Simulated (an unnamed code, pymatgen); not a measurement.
# What does KZr look like in a diffractometer?

Space group R-3m (no. 166), a = 3.2319 Å, c = 20.9273 Å.

```
site  atom    x    y    z
  3b    Zr  2/3  1/3  5/6
  3a     K    0    0    0
```

The structure is made up (other elements in a known structure type) and was relaxed with DFT (PBE) in that symmetry; it need not be stable.

Predict the lines for neutrons of λ = 1.1545 Å, 2° to 65° (lines of intensity 1 or more), with no thermal factor.

```csv
2θ (°),d (Å),I,hkl
9.493,6.9758,22.6,003
19.053,3.4879,55.0,006
24.019,2.7742,10.9,101
24.654,2.7039,100.0,012
27.053,2.4680,83.7,104
28.731,2.3266,7.8,015
28.748,2.3253,2.6,009
32.821,2.0432,6.0,107
35.161,1.9112,51.2,018
38.659,1.7439,14.4,0 0 12
40.292,1.6760,40.0,1 0 10
41.859,1.6160,37.4,110
43.022,1.5743,7.4,113
43.046,1.5734,3.7,0 1 11
46.369,1.4662,62.5,116
48.837,1.3963,3.0,021
48.871,1.3954,3.0,1 0 13
49.184,1.3871,28.3,202
50.552,1.3519,27.0,024
51.561,1.3272,2.7,205
51.572,1.3270,5.4,119
51.926,1.3185,25.8,0 1 14
54.186,1.2675,2.5,027
55.783,1.2340,23.0,208
58.287,1.1853,43.0,1 1 12
58.307,1.1850,21.5,1 0 16
59.499,1.1633,20.8,0 2 10
59.538,1.1626,6.9,0 0 18
61.602,1.1273,2.0,2 0 11
61.631,1.1268,2.0,0 1 17
```

The strongest lines are 012 at 24.65°, 104 at 27.05° and 116 at 46.37°. Calculated with pymatgen: kinematic powder neutron diffraction, constant wavelength, bound coherent scattering lengths of natural elements, Lorentz factor 1/(sin² θ cos θ), nuclear scattering alone. In this Laue class inequivalent planes fall at the same angle; a line is named by one strong member, which may differ between radiations.

Intensity goes as |F|² × multiplicity × Lorentz factor, with F = Σ b exp(−B s²) × Σ exp 2πi(hx + ky + lz) over the elements, s = sin θ/λ (b in fm):

| hkl | s (Å⁻¹) | Zr: b·T × phase sum | K: b·T × phase sum | abs F | m | L | I |
| --- | --- | --- | --- | --- | --- | --- | --- |
| 012 | 0.185 | 7.16 × (3.00) | 3.67 × (3.00) | 32.5 | 6 | 22.5 | 100.0 |
| 003 | 0.072 | 7.16 × (-3.00) | 3.67 × (3.00) | 10.5 | 2 | 146.5 | 22.6 |
| 018 | 0.262 | 7.16 × (3.00) | 3.67 × (3.00) | 32.5 | 6 | 11.5 | 51.2 |

For 012, |F| is 100 % of what all atoms in phase would give; for 003 it is 32 %.

Measured cost of the runs behind these results (KZr), all on 4 threads of Arm Neoverse V2, shared host:

| program | run | level | atoms | k-mesh | cutoff | wall time |
| --- | --- | --- | --- | --- | --- | --- |
| pymatgen | neutron powder pattern | – | – | – | – | 1.2 s |
| unnamed code | cell relaxation | PBE | 2 | 8×8×8 | 420 eV | 7.1 s |

[Logs are printed without paths, hosts, clocks, repeated set-up lines and the standing remarks that a program may print on its own settings, such as how far it seeks lower states.]

[A formula made up here can match a known compound.]
